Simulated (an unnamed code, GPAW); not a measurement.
**Cutoff, mesh and smearing for a 6-layer slab of Ru(0001)**

Aim: the settings at which the work function of a 6-layer slab of Ru(0001) stops moving.

Method: unnamed-code plane waves; slab in vacuum with a dipole correction, relaxation, in the first sound run; inputs show where later runs differ, in GPAW 26.7.0 and the unnamed code.

## Step 1: Set-up

The cell holds 6 atoms: 6 Ru. Cell: a = 2.700 Å, b = 2.700 Å, c = 28.692 Å, α = 90.0°, β = 90.0°, γ = 60.0°. Vacuum lies along c.

## Step 2: Relaxation

Forces are removed first; all later runs use this geometry. The lowest 3 atoms are held at bulk positions and keep their forces.

Contents of input.yaml:

```yaml
crystal:
  lattice:
    - [2.7, 0.0, 0.0]
    - [1.35, 2.3382685902, 0.0]
    - [0.0, 0.0, 28.692]
  atoms:
    - { symbol: Ru, position: [0.6666666667, 0.6666666667, 0.3136762861] }
    - { symbol: Ru, position: [0.0, 0.0, 0.3882057716] }
    - { symbol: Ru, position: [0.6666666667, 0.6666666667, 0.4627352572] }
    - { symbol: Ru, position: [0.0, 0.0, 0.5372647428] }
    - { symbol: Ru, position: [0.6666666667, 0.6666666667, 0.6117942284] }
    - { symbol: Ru, position: [0.0, 0.0, 0.6863237139] }
kpoints:
  mp_grid: { grid: [13, 13, 1] }
hamiltonian:
  xc: pbe
scf:
  occupations: { method: fermi_dirac, width: 0.1 }
efield:
  axis: 3
  dipole_correction: true
  ramp_width: 0.05
relax:
  f_tol: 0.02
  max_steps: 60
  constraints: [{ sites: [0, 1, 2] }]
output:
  write_potential: true
  write_density: true
  volumetric_format: npy
```

Run with:

```sh
$ dft run input.yaml --threads 4 --pin off --max-ram 8192MiB --backend cpu --events-out ev --progress --plain --runs-dir out
```

Numbers of over 12 decimals in the logs are rounded to 6 here.

Log:

```text
Engine: dft, x86_64-unknown-linux-gnu
Pseudopotentials: kind: paw
Pseudopotential: Ru, paw, valence charge 16, recommended cutoff 420 eV (normal), Ru.paw
Functional definition: PBE
  parameter kappa = 0.804
  parameter beta = 0.066725
  exchange = pbe_x(kappa = kappa, mu = beta*pi^2/3)
  correlation = pbe_c(beta = beta)
Crystal: 6 atoms, lattice volume = 181.142 Å³
Basis set: ecut = 420 eV, 3593 PW (Γ), exchange–correlation on 40×40×384 points (8 copies of the dense FFT grid, shifted against one another)
Bands: 58, of which v1, the nominal top of the filled ones, is band 48 counted from 1 (47 counted from 0)
Symmetry: 6 space group operations
k-points: 21 of 169 (time reversal used)
Non-local potential: Ru, projectors of the file, l = 0: 3, l = 1: 2, l = 2: 2, l = 3: 1
PAW form: soft (Blöchl's): semilocal exchange-correlation on the pseudo side does not see the compensation charge
PAW one-centre angular grid: Ru, 590 points (default); XC on 64 Gauss nodes
Initial density: superposition of atomic densities (neutral atoms: chi_scale 0, normalization atom), corrected by the library's trained network
Initial wavefunctions: pseudopotential atomic-orbital guess
Functional: x = pbe(κ = 0.804, μ = 0.219515), c = pbe(β = 0.066725)
SCF iter   1: F=—  HF=-35270.145610 eV  |F-HF|=—  |Δ(HF+E_count)|=         —  Δρ=1.15e-2  dr2=2.95e0  ethr=1.77e-3  p=0.000 e·Å  D=5.32e-13 V/Å  ΔV_dip=-0.00 eV  dr2_dipole=7.76e-9  V_vac-E_F(+/−)=4.64/4.64 eV  ⟨swp⟩=7.6  Hψ=5163  notcnv=0
efield: sawtooth ramp at fractional position 0.9750 (placed from the atoms, in the widest stretch of the axis that holds none; the zero of the levels goes with the place), width 0.0500; the density the first Hamiltonian is built on has a dipole p = 0.000 e·Å; the dipole correction subtracts the counter field D = 5.32e-13 V/Å, which shifts the + side's vacuum level by -0.00 eV against the − side's; the planar-averaged density in the ramp window peaks in size at 6.5e-6 e/Å³
preconditioner: auto → LDOS  [metal: Δε(μ)=0.028 eV  Ē_g=4.760 eV  σ=0.100 eV  W_gap=0.07  n_scr=22 (ndim 8)  ℏωp=19.1 eV  f_vac=0.505  D(μ)=6.78/eV (n_scr^D=22)  β→1.0]
SCF iter   2: F=—  HF=-35270.112970 eV  |F-HF|=—  |Δ(HF+E_count)|=   3.26e-2  Δρ=3.30e-3  dr2=5.64e-2  ethr=1.77e-3  p=0.000 e·Å  D=1.52e-5 V/Å  ΔV_dip=-0.00 eV  dr2_dipole=6.98e-8  V_vac-E_F(+/−)=4.94/4.94 eV  ⟨swp⟩=1.0  Hψ=1407  notcnv=0
SCF iter   3: F=—  HF=-35270.108236 eV  |F-HF|=—  |Δ(HF+E_count)|=   4.73e-3  Δρ=1.09e-3  dr2=6.76e-3  ethr=5.88e-5  p=-0.000 e·Å  D=-9.91e-6 V/Å  ΔV_dip=0.00 eV  dr2_dipole=4.86e-7  V_vac-E_F(+/−)=5.02/5.02 eV  ⟨swp⟩=2.1  Hψ=1746  notcnv=0
SCF iter   4: F=—  HF=-35270.107846 eV  |F-HF|=—  |Δ(HF+E_count)|=   3.90e-4  Δρ=3.26e-4  dr2=5.92e-4  ethr=7.04e-6  p=0.000 e·Å  D=1.23e-5 V/Å  ΔV_dip=-0.00 eV  dr2_dipole=2.94e-10  V_vac-E_F(+/−)=5.03/5.03 eV  ⟨swp⟩=2.1  Hψ=1836  notcnv=0
SCF iter   5: F=—  HF=-35270.107775 eV  |F-HF|=—  |Δ(HF+E_count)|=   7.10e-5  Δρ=1.13e-4  dr2=5.48e-5  ethr=6.17e-7  p=-0.000 e·Å  D=-2.48e-6 V/Å  ΔV_dip=0.00 eV  dr2_dipole=1.25e-8  V_vac-E_F(+/−)=5.04/5.04 eV  ⟨swp⟩=3.1  Hψ=2250  notcnv=0
SCF iter   6: F=—  HF=-35270.107770 eV  |F-HF|=—  |Δ(HF+E_count)|=   5.21e-6  Δρ=5.13e-5  dr2=1.17e-5  ethr=1.04e-8  p=0.000 e·Å  D=9.21e-7 V/Å  ΔV_dip=-0.00 eV  dr2_dipole=2.84e-10  V_vac-E_F(+/−)=5.05/5.05 eV  ⟨swp⟩=14.4  Hψ=13632  notcnv=0
SCF iter   7: F=-35270.107767 eV  HF=-35270.107768 eV  |F-HF|=5.85e-7  |Δ(HF+E_count)|=   1.61e-6  Δρ=2.27e-5  dr2=1.85e-6  ethr=1.04e-8  p=0.000 e·Å  D=5.57e-8 V/Å  ΔV_dip=-0.00 eV  dr2_dipole=2.63e-11  V_vac-E_F(+/−)=5.06/5.06 eV  ⟨swp⟩=13.0  Hψ=11266  notcnv=0
SCF 1 converged in 7 iterations: F = -35270.107767 eV  dr2 = 1.85e-6
  greatest PAW one-centre occupation: 0.998 electrons in one spin orbital (limit 2), on the Ru atom at site 5 (counted from 0), in its partial waves of l = 0
relax step   1: F+E_penalty+E_count = -35270.10776734 eV  Δ(F+E_penalty+E_count) = +0.000e0 eV  max|allowed force component| = 7.147e-1 eV/Å  Δτ_max = 0.0000 Å  (7 SCF iters, dr2 threshold 1.00e-5 eV, accepted)
Initial density: handed on by an earlier stage of this run
Initial wavefunctions: those handed on with the density
iter 1 solved again at ethr=8.49e-5 eV; its pass at ethr=3.10e-3 eV (dr2=8.15e-2 eV) is discarded
SCF iter   1: F=—  HF=-35270.136208 eV  |F-HF|=—  |Δ(HF+E_count)|=         —  Δρ=4.21e-3  dr2=7.09e-2  ethr=8.49e-5  p=0.000 e·Å  D=3.82e-8 V/Å  ΔV_dip=-0.00 eV  dr2_dipole=1.18e-2  V_vac-E_F(+/−)=5.04/5.04 eV  ⟨swp⟩=2.0  Hψ=3805  notcnv=0
efield: sawtooth ramp at fractional position 0.9750 (handed on by an earlier solve), width 0.0500; the density the first Hamiltonian is built on has a dipole p = 0.000 e·Å; the dipole correction subtracts the counter field D = 3.82e-8 V/Å, which shifts the + side's vacuum level by -0.00 eV against the − side's; the planar-averaged density in the ramp window peaks in size at 1.7e-6 e/Å³
preconditioner: auto → LDOS  [metal: Δε(μ)=0.010 eV  Ē_g=4.789 eV  σ=0.100 eV  W_gap=0.03  n_scr=22 (ndim 8)  ℏωp=19.1 eV  f_vac=0.505  D(μ)=6.50/eV (n_scr^D=22)  β→1.0]
SCF iter   2: F=—  HF=-35270.132643 eV  |F-HF|=—  |Δ(HF+E_count)|=   3.57e-3  Δρ=2.34e-3  dr2=1.31e-2  ethr=7.38e-5  p=0.003 e·Å  D=3.04e-3 V/Å  ΔV_dip=-0.09 eV  dr2_dipole=8.24e-4  V_vac-E_F(+/−)=4.98/5.07 eV  ⟨swp⟩=2.0  Hψ=2018  notcnv=0
SCF iter   3: F=—  HF=-35270.130369 eV  |F-HF|=—  |Δ(HF+E_count)|=   2.27e-3  Δρ=8.40e-4  dr2=2.22e-3  ethr=1.36e-5  p=0.002 e·Å  D=2.03e-3 V/Å  ΔV_dip=-0.06 eV  dr2_dipole=3.83e-5  V_vac-E_F(+/−)=5.01/5.07 eV  ⟨swp⟩=3.2  Hψ=2578  notcnv=0
SCF iter   4: F=—  HF=-35270.129867 eV  |F-HF|=—  |Δ(HF+E_count)|=   5.02e-4  Δρ=1.81e-4  dr2=7.43e-5  ethr=2.31e-6  p=0.003 e·Å  D=2.54e-3 V/Å  ΔV_dip=-0.07 eV  dr2_dipole=1.92e-6  V_vac-E_F(+/−)=5.00/5.07 eV  ⟨swp⟩=2.7  Hψ=1975  notcnv=0
SCF iter   5: F=-35270.129853 eV  HF=-35270.129860 eV  |F-HF|=7.17e-6  |Δ(HF+E_count)|=   7.12e-6  Δρ=5.40e-5  dr2=1.38e-5  ethr=3.33e-8  p=0.003 e·Å  D=2.65e-3 V/Å  ΔV_dip=-0.08 eV  dr2_dipole=3.97e-8  V_vac-E_F(+/−)=5.00/5.07 eV  ⟨swp⟩=14.4  Hψ=13878  notcnv=0
SCF 2 converged in 5 iterations: F = -35270.129853 eV  dr2 = 1.38e-5
relax step   2: F+E_penalty+E_count = -35270.12985278 eV  Δ(F+E_penalty+E_count) = -2.209e-2 eV  max|allowed force component| = 3.210e-1 eV/Å  Δτ_max = 0.0732 Å  (5 SCF iters, dr2 threshold 3.19e-5 eV, accepted)
SCF iter   1: F=—  HF=-35270.135718 eV  |F-HF|=—  |Δ(HF+E_count)|=         —  Δρ=1.12e-3  dr2=6.28e-3  ethr=5.49e-5  p=0.003 e·Å  D=2.65e-3 V/Å  ΔV_dip=-0.08 eV  dr2_dipole=2.74e-3  V_vac-E_F(+/−)=5.00/5.08 eV  ⟨swp⟩=2.1  Hψ=2230  notcnv=0
efield: sawtooth ramp at fractional position 0.9750 (handed on by an earlier solve), width 0.0500; the density the first Hamiltonian is built on has a dipole p = 0.003 e·Å; the dipole correction subtracts the counter field D = 2.65e-3 V/Å, which shifts the + side's vacuum level by -0.08 eV against the − side's; the planar-averaged density in the ramp window peaks in size at 1.9e-6 e/Å³
preconditioner: auto → LDOS  [metal: Δε(μ)=0.011 eV  Ē_g=4.775 eV  σ=0.100 eV  W_gap=0.03  n_scr=22 (ndim 8)  ℏωp=19.1 eV  f_vac=0.505  D(μ)=6.59/eV (n_scr^D=22)  β→1.0]
SCF iter   2: F=—  HF=-35270.135422 eV  |F-HF|=—  |Δ(HF+E_count)|=   2.97e-4  Δρ=4.92e-4  dr2=6.35e-4  ethr=6.54e-6  p=0.002 e·Å  D=2.11e-3 V/Å  ΔV_dip=-0.06 eV  dr2_dipole=2.85e-5  V_vac-E_F(+/−)=5.01/5.07 eV  ⟨swp⟩=2.0  Hψ=1869  notcnv=0
SCF iter   3: F=—  HF=-35270.135351 eV  |F-HF|=—  |Δ(HF+E_count)|=   7.09e-5  Δρ=2.57e-4  dr2=2.48e-4  ethr=6.61e-7  p=0.002 e·Å  D=2.23e-3 V/Å  ΔV_dip=-0.06 eV  dr2_dipole=1.24e-5  V_vac-E_F(+/−)=5.01/5.07 eV  ⟨swp⟩=3.0  Hψ=2582  notcnv=0
SCF iter   4: F=-35270.135294 eV  HF=-35270.135297 eV  |F-HF|=3.45e-6  |Δ(HF+E_count)|=   5.34e-5  Δρ=6.44e-5  dr2=6.15e-6  ethr=6.71e-9  p=0.002 e·Å  D=2.17e-3 V/Å  ΔV_dip=-0.06 eV  dr2_dipole=5.73e-7  V_vac-E_F(+/−)=5.01/5.07 eV  ⟨swp⟩=12.5  Hψ=12959  notcnv=0
SCF 3 converged in 4 iterations: F = -35270.135294 eV  dr2 = 6.15e-6
relax step   3: F+E_penalty+E_count = -35270.13529399 eV  Δ(F+E_penalty+E_count) = -5.441e-3 eV  max|allowed force component| = 1.136e-2 eV/Å  Δτ_max = 0.0149 Å  (4 SCF iters, dr2 threshold 6.44e-6 eV, accepted)
iter 1 solved again at ethr=6.38e-9 eV; its pass at ethr=3.10e-3 eV (dr2=6.12e-6 eV) is discarded
SCF iter   1: F=—  HF=-35270.135296 eV  |F-HF|=—  |Δ(HF+E_count)|=         —  Δρ=6.45e-5  dr2=6.12e-6  ethr=6.38e-9  p=0.002 e·Å  D=2.17e-3 V/Å  ΔV_dip=-0.06 eV  dr2_dipole=5.69e-7  V_vac-E_F(+/−)=5.01/5.07 eV  ⟨swp⟩=1.0  Hψ=2983  notcnv=0
efield: sawtooth ramp at fractional position 0.9750 (handed on by an earlier solve), width 0.0500; the density the first Hamiltonian is built on has a dipole p = 0.002 e·Å; the dipole correction subtracts the counter field D = 2.17e-3 V/Å, which shifts the + side's vacuum level by -0.06 eV against the − side's; the planar-averaged density in the ramp window peaks in size at 1.9e-6 e/Å³
preconditioner: auto → LDOS  [metal: Δε(μ)=0.013 eV  Ē_g=4.776 eV  σ=0.100 eV  W_gap=0.03  n_scr=22 (ndim 8)  ℏωp=19.1 eV  f_vac=0.505  D(μ)=6.60/eV (n_scr^D=22)  β→1.0]
SCF iter   2: F=—  HF=-35270.135299 eV  |F-HF|=—  |Δ(HF+E_count)|=   2.35e-6  Δρ=5.33e-5  dr2=7.42e-6  ethr=6.38e-9  p=0.002 e·Å  D=2.14e-3 V/Å  ΔV_dip=-0.06 eV  dr2_dipole=3.50e-7  V_vac-E_F(+/−)=5.01/5.07 eV  ⟨swp⟩=2.1  Hψ=2148  notcnv=0
SCF iter   3: F=—  HF=-35270.135297 eV  |F-HF|=—  |Δ(HF+E_count)|=   1.39e-6  Δρ=1.09e-5  dr2=4.44e-7  ethr=6.38e-9  p=0.002 e·Å  D=2.13e-3 V/Å  ΔV_dip=-0.06 eV  dr2_dipole=1.69e-8  V_vac-E_F(+/−)=5.01/5.07 eV  ⟨swp⟩=2.3  Hψ=2132  notcnv=0
SCF iter   4: F=—  HF=-35270.135297 eV  |F-HF|=—  |Δ(HF+E_count)|=   1.11e-8  Δρ=4.97e-6  dr2=1.40e-7  ethr=4.62e-10  p=0.002 e·Å  D=2.13e-3 V/Å  ΔV_dip=-0.06 eV  dr2_dipole=6.64e-11  V_vac-E_F(+/−)=5.01/5.07 eV  ⟨swp⟩=2.9  Hψ=2351  notcnv=0
SCF iter   5: F=-35270.135297 eV  HF=-35270.135297 eV  |F-HF|=1.12e-8  |Δ(HF+E_count)|=   1.78e-9  Δρ=2.51e-6  dr2=2.16e-8  ethr=1.04e-10  p=0.002 e·Å  D=2.12e-3 V/Å  ΔV_dip=-0.06 eV  dr2_dipole=1.86e-11  V_vac-E_F(+/−)=5.01/5.07 eV  ⟨swp⟩=11.2  Hψ=9578  notcnv=0
SCF 4 converged in 5 iterations: F = -35270.135297 eV  dr2 = 2.16e-8
relax step   4: F+E_penalty+E_count = -35270.13529731 eV  Δ(F+E_penalty+E_count) = -3.316e-6 eV  max|allowed force component| = 1.023e-2 eV/Å  Δτ_max = 0.0000 Å  (5 SCF iters, accepted)
NSCF: frozen V_eff on 21 k-points
the band table was solved once a step of the walk had ended and its energy, with any forces and stress, was formed, with the checks that follow a solve (5257 applications of the Hamiltonian). They found nothing against the state; the energy, forces and stress were not computed again (output.eigenvalues in the input reference)
WARN: The output density's exchange-correlation potential varies sharply where the density is thin. Do not read a vacuum level from v_tot or v_xc, or from such a field of the output density. On a cell that repeats whose density bears no net charge and no dipole along the vacuum's axis use v_es (v_loc + v_h of the components); under efield.dipole_correction with no amplitude use v_es + v_field, which holds any externa [...]
SCF converged after 5 iterations
Free energy (F): -35270.135297 eV
Harris-Foulkes:  -35270.135297 eV  (|F-HF|=1.12e-8)
Internal energy: -35269.919497 eV  (E = F + TS)
E sigma→0 (E₀):  -35270.027397 eV
Entropy (-TS):   -0.215801 eV (-35.967 meV/atom)
Fermi energy:    7.871083 eV
Dipole field:    D = 0.002131 V/Å  (p = 0.002133 e·Å, saw-weighted, corrected)
Work function:   Φ+ = 5.0111 eV   Φ− = 5.0721 eV
Levels:          The Fermi level and band energies are counted from a zero that moves with the ramp; work functions are not
--- Per-component energies (eV) ---
  E_band       = -1812.998278
  E_kinetic    = 3082.465415
  E_local      = -202686.343056  (includes V_loc(G=0)·N_el)
  E_nonlocal   = 2060.156162
  E_hartree    = 99246.719732
  E_xc         = -1140.675167
  E_vxc        = -1431.708914  (∫ρ·V_xc dr)
  E_paw        = -20764.988064  (= ΣΔE_a)
  E_vpaw       = -1331.008946  (= ΣTr[D̂ρ^β])
  E_aug_tail   = -0.001160  (compensation charges beyond the density's cutoff)
  E_efield     = 0.000002  (sawtooth field / dipole correction)
  E_vefield    = -0.002970  (∫n·V_field dr)
  E_ewald      = 84932.746638
  E_smearing   = -0.215801  (= −TS)
  E_closure    = 0.000000  (closes the sum)
  Σ components = -35270.135297   (vs F -35270.135297, Δ=0.00e0)
--- Forces (eV/Å), atoms counted from 1 ---
  atom   1  Ru     0.00000000     0.00000000     0.59341681
  atom   2  Ru    -0.00000000     0.00000000    -0.64922552
  atom   3  Ru     0.00000000    -0.00000000     0.06543679
  atom   4  Ru    -0.00000000     0.00000000     0.00217379
  atom   5  Ru    -0.00000000    -0.00000000    -0.01023423
  atom   6  Ru     0.00000000    -0.00000000    -0.00164045
  max |Σ_I F_I| component: 7.28e-5 eV/Å
--- Band table (eV; the first three rows and the last of 21) ---
  k-point 0: bands = [... 44 lower, 5.9117, 5.9117, 6.8164, 6.8164, 7.0091, 7.3947, 7.3947, 8.1396, ... 6 higher]
  k-point 1: bands = [... 44 lower, 5.9286, 6.0610, 6.6188, 6.7444, 6.8093, 7.3080, 7.3397, 7.6772, ... 6 higher]
  k-point 2: bands = [... 44 lower, 6.1056, 6.2744, 6.4681, 6.5398, 6.7498, 6.7952, 7.2850, 7.2969, ... 6 higher]
  k-point 20: bands = [... 44 lower, 6.6075, 6.9891, 7.9368, 8.4158, 8.4555, 8.7434, 8.8363, 9.0544, ... 6 higher]
--- Relaxed structure (4 steps of the walk, 4 accepted, 0 SCFs on fresh bases) ---
  F+E_penalty+E_count = -35270.13529731 eV   max|allowed force component| = 1.023e-2 eV/Å
  atoms:
    - { symbol: Ru, position: [0.666667, 0.666667, 0.3136762861] }
    - { symbol: Ru, position: [0.0, 0.0, 0.3882057716] }
    - { symbol: Ru, position: [0.666667, 0.666667, 0.462735] }
    - { symbol: Ru, position: [1.5043650905561442e-18, 0, 0.538540] }
    - { symbol: Ru, position: [0.666667, 0.666667, 0.613859] }
    - { symbol: Ru, position: [-3.524993292647766e-19, 0, 0.686025] }
```

It took 12 s on 4 threads of Intel Xeon Platinum 8488C (Sapphire Rapids), shared host; peak memory 0.67 GiB.

The steps of the relaxation:

| step | energy less that of the first step (eV) | largest force component (eV/Å) |
| --- | --- | --- |
| 1 | 0.0000 | 0.7147 |
| 2 | -0.0221 | 0.3210 |
| 3 | -0.0275 | 0.0114 |
| 4 | -0.0275 | 0.0102 |

The run keeps the 6 symmetry operations that it works with, so distortions that break them were not tested.

The atoms that moved most (Å):

| atom | dx | dy | dz | length |
| --- | --- | --- | --- | --- |
| Ru5 | 0.000 | 0.000 | 0.059 | 0.059 |
| Ru4 | 0.000 | 0.000 | 0.037 | 0.037 |
| Ru6 | 0.000 | 0.000 | -0.009 | 0.009 |

Final coordinates:

```xyz
6
Lattice="2.7000 0.0000 0.0000 1.3500 2.3383 0.0000 0.0000 0.0000 28.6920" Properties=species:S:1:pos:R:3
Ru    2.7000    1.5588    9.0000
Ru    0.0000    0.0000   11.1384
Ru    2.7000    1.5588   13.2768
Ru    0.0000    0.0000   15.4518
Ru    2.7000    1.5588   17.6128
Ru    0.0000    0.0000   19.6834
```

Numbers from this step:

```yaml
free_energy: -35270.1353 eV
smearing_term_ts: 0.2158 eV
symmetry_operations: 6
upper_work_function: 5.011 eV
lower_work_function: 5.072 eV
dipole_along_the_normal: 0.002133 e·Å
dipole_field: 0.002131 V/Å
vacuum_level_above: 12.88 eV
vacuum_level_below: 12.94 eV
```

The electrostatic potential energy of an electron (with the applied field's), less the Fermi level, planar mean oscillates, so the rows of the table below give means over windows of 2.17 Å about each position, cut where the curve ends. Its maxima inside the range that stand out by 2 % of the span (Å: eV): 10.0: -1.93, 12.3: -2.08, 14.3: -1.64, 16.6: -1.92, 18.7: -2.65. Its minima: 9.0: -28.4, 11.2: -28.6, 13.3: -28.7, 15.4: -28.5, 17.6: -28.9, 19.7: -28.4.

Electrostatic potential energy of an electron (with the applied field's), less the Fermi level, planar mean against z; means over each step:

| z (Å) | electrostatic potential energy of an electron (with the applied field's), less the Fermi level, planar mean (eV) |
| --- | --- |
| 1.08 | 5.07 |
| 3.25 | 5.07 |
| 5.42 | 5.05 |
| 7.59 | -0.515 |
| 9.77 | -14.8 |
| 11.93 | -15.0 |
| 14.11 | -14.5 |
| 16.27 | -14.7 |
| 18.45 | -15.9 |
| 20.62 | -7.43 |
| 22.79 | 4.94 |
| 24.95 | 5.01 |
| 27.12 | 5.01 |

The valence density, planar mean oscillates, so the rows of the table below give means over windows of 2.09 Å about each position, cut where the curve ends. Its maxima inside the range that stand out by 2 % of the span (Å: e/Å³): 9.0: 2.20, 11.2: 2.19, 13.3: 2.21, 15.4: 2.19, 17.6: 2.22, 19.7: 2.20. Its minima: 10.0: 0.381, 12.3: 0.376, 14.3: 0.353, 16.6: 0.365, 18.7: 0.415.

Table of valence density, planar mean by z; means over each step:

| z (Å) | valence density, planar mean (e/Å³) |
| --- | --- |
| 3.13 | 0 |
| 5.22 | 4.4e-4 |
| 7.31 | 0.108 |
| 9.40 | 1.19 |
| 11.49 | 1.20 |
| 13.58 | 1.19 |
| 15.67 | 1.20 |
| 17.77 | 1.21 |
| 19.85 | 1.16 |
| 21.95 | 0.0202 |
| 24.03 | 1.1e-4 |

The relaxation lowered the energy of the cell by 0.0275 eV.

(Continued in part 2 of 3.)

[Logs are printed without paths, hosts, clocks, repeated set-up lines and the standing remarks that a program may print on its own settings, such as how far it seeks lower states.]

[Hosts, paths, dates, database ids (printed as entryN), source tags and the programs' standing remarks are cut or masked in the printed files.]
